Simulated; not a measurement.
# Gaps and forces of random alloy of the polar orthorhombic (Pca2_1) HfO2-TiO2 line, x = 0.5 (96 atoms) up the ladder of functionals

What does exact exchange change in random alloy of the polar orthorhombic (Pca2_1) HfO2-TiO2 line, x = 0.5 (96 atoms)?

Method: Kohn-Sham DFT, PBE, PAW (set soft_2), plane waves.

## 1. The structure

The cell holds 96 atoms: 16 Ti, 16 Hf and 64 O. Its edges and angles: a = 10.277 Å, b = 9.848 Å, c = 9.906 Å, α = 90.0°, β = 90.0°, γ = 90.0°. It derives from HfO2 (polar orthorhombic (Pca2_1) HfO2-TiO2) and TiO2, repeated 2×2×2. Polar orthorhombic (Pca2_1) HfO2-TiO2: 96 atoms, 16 of 32 Hf sites given to Ti at random, cell and internal coordinates interpolated linearly between the end members (Vegard's rule); not relaxed, displaced by a Gaussian of 0.02 Å. Lattice constants are starting values near those of PBE.

Limits known from the start: The host structure and its lattice constant were typed by rule, without a check against the phase diagram. The Brillouin zone is sampled at Γ only, in a cell whose shortest periodic width is 10 Å. No spin–orbit coupling is included, so levels derived from the heavy atoms are approximate.

## 2. Plane-wave single point

This run is the reference for what follows, at a cutoff of 420 eV.

input.yaml

```yaml
crystal:
  lattice:
    - [10.2765, 0.0, 0.0]
    - [0.0, 9.8475, 0.0]
    - [0.0, 0.0, 9.906]
  atoms:
    - { symbol: Ti, position: [0.01866, 0.13126, 0.12893] }
    - { symbol: Hf, position: [0.48241, 0.36926, 0.37535] }
    - { symbol: Hf, position: [0.2689, 0.36595, 0.13064] }
    - { symbol: Hf, position: [0.23401, 0.13547, 0.37584] }
    - { symbol: O, position: [0.17937, 0.03022, 0.05529] }
    - { symbol: O, position: [0.31786, 0.46865, 0.30123] }
    - { symbol: O, position: [0.43008, 0.47018, 0.05078] }
    - { symbol: O, position: [0.07223, 0.03283, 0.30401] }
    - { symbol: O, position: [0.36525, 0.23061, 0.00425] }
    - { symbol: O, position: [0.13468, 0.26746, 0.25557] }
    - { symbol: O, position: [0.11215, 0.26719, 0.00311] }
    - { symbol: O, position: [0.38486, 0.23064, 0.25447] }
    - { symbol: Ti, position: [0.01333, 0.13298, 0.63335] }
    - { symbol: Hf, position: [0.48594, 0.36711, 0.87821] }
    - { symbol: Hf, position: [0.26405, 0.37094, 0.6301] }
    - { symbol: Hf, position: [0.23326, 0.13289, 0.88424] }
    - { symbol: O, position: [0.18023, 0.03225, 0.55361] }
    - { symbol: O, position: [0.31931, 0.46668, 0.80229] }
    - { symbol: O, position: [0.42959, 0.47019, 0.55469] }
    - { symbol: O, position: [0.07181, 0.03158, 0.80479] }
    - { symbol: O, position: [0.36203, 0.23454, 0.50554] }
    - { symbol: O, position: [0.13592, 0.26899, 0.75435] }
    - { symbol: O, position: [0.1157, 0.27109, 0.50891] }
    - { symbol: O, position: [0.38378, 0.22907, 0.75348] }
    - { symbol: Hf, position: [0.01581, 0.63428, 0.13064] }
    - { symbol: Hf, position: [0.48056, 0.86688, 0.38167] }
    - { symbol: Ti, position: [0.26595, 0.86905, 0.12955] }
    - { symbol: Ti, position: [0.23411, 0.63288, 0.38083] }
    - { symbol: O, position: [0.18039, 0.53124, 0.05165] }
    - { symbol: O, position: [0.32073, 0.96925, 0.30528] }
    - { symbol: O, position: [0.43233, 0.96938, 0.05224] }
    - { symbol: O, position: [0.06876, 0.53186, 0.30316] }
    - { symbol: O, position: [0.36283, 0.73209, 0.00325] }
    - { symbol: O, position: [0.13786, 0.76709, 0.25697] }
    - { symbol: O, position: [0.11429, 0.76921, 0.00229] }
    - { symbol: O, position: [0.38683, 0.7335, 0.25257] }
    - { symbol: Hf, position: [0.01498, 0.63257, 0.62723] }
    - { symbol: Ti, position: [0.48511, 0.86922, 0.87826] }
    - { symbol: Hf, position: [0.26618, 0.86483, 0.62992] }
    - { symbol: Hf, position: [0.23136, 0.63478, 0.88083] }
    - { symbol: O, position: [0.17995, 0.52943, 0.55557] }
    - { symbol: O, position: [0.32383, 0.96523, 0.8055] }
    - { symbol: O, position: [0.43317, 0.96969, 0.55058] }
    - { symbol: O, position: [0.07168, 0.53063, 0.80178] }
    - { symbol: O, position: [0.36111, 0.73312, 0.5061] }
    - { symbol: O, position: [0.13529, 0.76906, 0.75219] }
    - { symbol: O, position: [0.11506, 0.76809, 0.50412] }
    - { symbol: O, position: [0.3863, 0.73376, 0.75602] }
    - { symbol: Hf, position: [0.51653, 0.13278, 0.13016] }
    - { symbol: Ti, position: [0.9857, 0.36797, 0.38138] }
    - { symbol: Ti, position: [0.7649, 0.36255, 0.1321] }
    - { symbol: Ti, position: [0.73876, 0.1334, 0.3798] }
    - { symbol: O, position: [0.67973, 0.03076, 0.05304] }
    - { symbol: O, position: [0.81782, 0.46795, 0.30099] }
    - { symbol: O, position: [0.93048, 0.4684, 0.054] }
    - { symbol: O, position: [0.56966, 0.033, 0.30343] }
    - { symbol: O, position: [0.86776, 0.22815, 0.00319] }
    - { symbol: O, position: [0.63825, 0.27313, 0.254] }
    - { symbol: O, position: [0.61358, 0.26754, 0.00719] }
    - { symbol: O, position: [0.88594, 0.23338, 0.25385] }
    - { symbol: Hf, position: [0.51302, 0.13314, 0.63102] }
    - { symbol: Ti, position: [0.98702, 0.36728, 0.87875] }
    - { symbol: Ti, position: [0.7666, 0.36799, 0.63057] }
    - { symbol: Hf, position: [0.73436, 0.13486, 0.88075] }
    - { symbol: O, position: [0.68371, 0.03326, 0.55433] }
    - { symbol: O, position: [0.81683, 0.47022, 0.80385] }
    - { symbol: O, position: [0.93158, 0.47112, 0.55219] }
    - { symbol: O, position: [0.5716, 0.02986, 0.80695] }
    - { symbol: O, position: [0.86091, 0.22842, 0.50117] }
    - { symbol: O, position: [0.63477, 0.26573, 0.75845] }
    - { symbol: O, position: [0.61286, 0.26527, 0.50675] }
    - { symbol: O, position: [0.88536, 0.22949, 0.75627] }
    - { symbol: Ti, position: [0.51671, 0.63162, 0.13284] }
    - { symbol: Ti, position: [0.98475, 0.87078, 0.38102] }
    - { symbol: Hf, position: [0.76853, 0.86772, 0.12754] }
    - { symbol: Ti, position: [0.73927, 0.63139, 0.3796] }
    - { symbol: O, position: [0.67864, 0.53059, 0.05349] }
    - { symbol: O, position: [0.82039, 0.97034, 0.30662] }
    [... 12 atom lines left out ...]
    - { symbol: O, position: [0.93163, 0.97213, 0.55453] }
    - { symbol: O, position: [0.57172, 0.52922, 0.80125] }
    - { symbol: O, position: [0.8607, 0.7345, 0.50399] }
    - { symbol: O, position: [0.63922, 0.76641, 0.75362] }
    - { symbol: O, position: [0.61369, 0.76987, 0.50462] }
    - { symbol: O, position: [0.88691, 0.73203, 0.75486] }
kpoints:
  mp_grid: { grid: [1, 1, 1] }
hamiltonian:
  xc: pbe
scf:
  occupations: { method: fixed }
output:
  forces: true
  stress: true
  populations: true
  dos:
    method: { smearing: { sigma: 0.08 } }
    de: 0.1
    projected: { site_lists: { Hf: [Hf], O: [O], Ti: [Ti] } }
  eigenvalues: true
  write_density: true
  write_potential: true
  volumetric_format: npy
```

Run with:

```sh
dft run input.yaml --threads 4 --pin off --max-ram 8192MiB --backend cpu --events-out ev --progress --plain --runs-dir out
```

Numbers of over 12 decimals in the logs are rounded to 6 here.

Output:

```text
Engine: dft, x86_64-unknown-linux-gnu
Pseudopotentials: kind: paw
Pseudopotential: Ti, paw, valence charge 12, recommended cutoff 420 eV (normal), Ti.paw
Pseudopotential: Hf, paw, valence charge 26, recommended cutoff 420 eV (normal), Hf.paw
Pseudopotential: O, paw, valence charge 6, recommended cutoff 420 eV (normal), O.paw
[... 5 lines on functional and potentials left out ...]
Crystal: 96 atoms, lattice volume = 1002.466 Å³
Basis set: ecut = 420 eV, 19575 PW (Γ), exchange–correlation on 144×144×144 points (8 copies of the dense FFT grid, shifted against one another)
Bands: 596, of which v1, the nominal top of the filled ones, is band 496 counted from 1 (495 counted from 0)
Symmetry: 1 space group operations
Space group: P1 (ITA 1), of the structure as read, at distance tolerance 1.0e-4 Å
k-points: 1
[... 7 lines on functional and potentials left out ...]
Initial density: superposition of atomic densities (neutral atoms: chi_scale 0, normalization atom), corrected by the library's trained network
Initial wavefunctions: pseudopotential atomic-orbital guess
Functional: x = pbe(κ = 0.804, μ = 0.219515), c = pbe(β = 0.066725)
SCF iter   1: F=—  HF=-327991.855177 eV  |F-HF|=—  |Δ(HF+E_count)|=         —  Δρ=5.94e-3  dr2=4.03e-1  ethr=1.77e-3  ⟨swp⟩=4.0  Hψ=1686  notcnv=0  defer=85
preconditioner: auto → Resta (q_TF=auto, 2.724 Å⁻¹)  ε∞=5.9  [insulator: Δε(μ)=2.055 eV  Ē_g=16.199 eV  n_scr=348 (ndim 8)  ℏωp=35.7 eV  f_vac=0.025  ε∞_Penn≈5.9]
SCF iter   2: F=—  HF=-327991.812618 eV  |F-HF|=—  |Δ(HF+E_count)|=   4.26e-2  Δρ=3.25e-3  dr2=6.82e-2  ethr=4.06e-5  ⟨swp⟩=2.0  Hψ=880  notcnv=0  defer=98
SCF iter   3: F=—  HF=-327991.809975 eV  |F-HF|=—  |Δ(HF+E_count)|=   2.64e-3  Δρ=1.58e-3  dr2=2.23e-2  ethr=6.87e-6  ⟨swp⟩=2.0  Hψ=874  notcnv=0  defer=98
SCF iter   4: F=—  HF=-327991.812089 eV  |F-HF|=—  |Δ(HF+E_count)|=   2.11e-3  Δρ=1.10e-3  dr2=1.61e-2  ethr=2.25e-6  ⟨swp⟩=2.0  Hψ=947  notcnv=0  defer=98
SCF iter   5: F=—  HF=-327991.810436 eV  |F-HF|=—  |Δ(HF+E_count)|=   1.65e-3  Δρ=2.45e-4  dr2=8.82e-4  ethr=1.62e-6  ⟨swp⟩=2.0  Hψ=692  notcnv=0  defer=98
SCF iter   6: F=—  HF=-327991.810599 eV  |F-HF|=—  |Δ(HF+E_count)|=   1.63e-4  Δρ=1.49e-4  dr2=2.24e-4  ethr=8.89e-8  ⟨swp⟩=2.0  Hψ=831  notcnv=0  defer=86
SCF iter   7: F=—  HF=-327991.810595 eV  |F-HF|=—  |Δ(HF+E_count)|=   3.23e-6  Δρ=5.61e-5  dr2=3.38e-5  ethr=2.26e-8  ⟨swp⟩=2.0  Hψ=987  notcnv=0  defer=86
SCF iter   8: F=—  HF=-327991.812293 eV  |F-HF|=—  |Δ(HF+E_count)|=   1.70e-3  Δρ=2.50e-5  dr2=6.04e-6  ethr=3.41e-9  ⟨swp⟩=2.0  Hψ=1071  notcnv=0  defer=86
SCF iter   9: F=—  HF=-327991.812295 eV  |F-HF|=—  |Δ(HF+E_count)|=   2.50e-6  Δρ=1.19e-5  dr2=1.38e-6  ethr=6.09e-10  ⟨swp⟩=2.0  Hψ=1002  notcnv=0  defer=86
SCF iter  10: F=—  HF=-327991.812296 eV  |F-HF|=—  |Δ(HF+E_count)|=   6.88e-7  Δρ=8.24e-6  dr2=7.33e-7  ethr=1.39e-10  ⟨swp⟩=2.0  Hψ=998  notcnv=0  defer=86
SCF iter  11: F=-327991.812296 eV  HF=-327991.812296 eV  |F-HF|=4.54e-9  |Δ(HF+E_count)|=   2.69e-8  Δρ=2.38e-6  dr2=5.85e-8  ethr=1.01e-11  ⟨swp⟩=13.0  Hψ=4316  notcnv=0
SCF 1 converged in 11 iterations: F = -327991.812296 eV  dr2 = 5.85e-8
  greatest PAW one-centre occupation: 0.999 electrons in one spin orbital (limit 2), on the Ti atom at site 72 (counted from 0), in its partial waves of l = 0
SCF converged after 11 iterations
Free energy (F): -327991.812296 eV
Harris-Foulkes:  -327991.812296 eV  (|F-HF|=4.54e-9)
Internal energy: -327991.812296 eV  (E = F + TS)
E sigma→0 (E₀):  -327991.812296 eV
Fermi energy:    12.873007 eV
--- Per-component energies (eV) ---
  E_band       = -2426.208977
  E_kinetic    = 22349.248524
  E_local      = -128660.790321  (includes V_loc(G=0)·N_el)
  E_nonlocal   = -16756.274455
  E_hartree    = 57554.376369
  E_xc         = -11117.730673
  E_vxc        = -12284.361594  (∫ρ·V_xc dr)
  E_paw        = -137684.449646  (= ΣΔE_a)
  E_vpaw       = 17817.085815  (= ΣTr[D̂ρ^β])
  E_aug_tail   = 0.160182  (compensation charges beyond the density's cutoff)
  E_ewald      = -113676.352277
  E_smearing   = -0.000000  (= −TS)
  E_closure    = 0.000000  (closes the sum)
  Σ components = -327991.812296   (vs F -327991.812296, Δ=0.00e0)
--- Forces (eV/Å), atoms counted from 1 ---
  atom   1  Ti    -0.52956721     0.28106723    -0.14171385
  atom   2  Hf     0.89411516    -1.04584599     1.59235873
  atom   3  Hf    -1.13590529     0.55692060    -1.06720019
  atom   4  Hf     0.08710270    -0.10492658     1.44048685
  atom   5  O     -0.11404743    -0.74666186     1.67565531
  atom   6  O     -0.93686770     1.77506988     1.35243380
  atom   7  O      0.84668050     1.39399307     1.33807779
  atom   8  O     -1.98298627    -1.36308802    -0.47095348
  atom   9  O      0.11140370     0.06118488     0.38654233
  atom  10  O     -1.15885388     0.41113174    -0.43877117
  atom  11  O     -0.96614878    -0.13702349     0.48053836
  atom  12  O     -0.14080784     0.05838211    -0.04836605
  atom  13  Ti     0.67653667    -0.31965674    -0.68693289
  atom  14  Hf    -0.08076711     0.01975550    -0.44540393
[...]
atom  95  O     -0.30906275    -1.40404500     0.84548953
  atom  96  O      0.12990302     0.38418878     1.32751722
  max |Σ_I F_I| component: 1.25e-4 eV/Å
--- Stress (GPa, compression-positive) ---
        4.906090       0.219853       0.104742
        0.219853       3.535163       0.252980
        0.104743       0.252980       4.770040
  P = ⅓ Tr σ = 4.4038 GPa (44.038 kbar)
--- Band table (eV) ---
  k-point 0: bands = ["-47.5253", "-47.4732", "-47.3454", "-47.3394", [... 580 levels ...], "18.6800", "18.6841", "18.7437", "18.7642", "18.7864", "18.8563", "18.8656", "18.8797", "18.9414", "19.0099", "19.0843", "19.1222"]
--- Löwdin populations: 96 sites ---
  site symbol       q [e]
     0     Ti     10.5842
     1     Hf     24.6347
     2     Hf     24.6254
[...]
95      O      6.6555
  spilling = 0.002855 (of n_electrons = 992.000000)
```

Wall time 11 s (4 threads of AMD EPYC 9B45 (Zen 5), shared host); peak memory 1.9 GiB; 40 s of CPU time.

The column dr2 measures how far the density is from self-consistency, as an energy; F and HF (Harris–Foulkes) agree once it is small.

Numbers from this run:

```yaml
free_energy: -327991.8123 eV
free_energy_per_atom: -3416.5814 eV/atom
scf_cycles: 11
pressure: 4.404 GPa
r_m_s_force_component: 0.8559 eV/Å
longest_force: 2.915 eV/Å
fermi_energy: 12.87 eV
spacing_of_highest_filled_and_lowest_empty_level: 1.987 eV
spilling_of_the_projection: 0.002855
```

The r.m.s. force component of 0.86 eV/Å and the pressure of 4.4 GPa set the scale for the differences below.

(Continued in part 2 of 3.)

[Logs are printed without paths, hosts, clocks, repeated set-up lines and the standing remarks that a program may print on its own settings, such as how far it seeks lower states.]

[Hosts, paths, dates, database ids (printed as entryN), source tags and the programs' standing remarks are cut or masked in the printed files.]
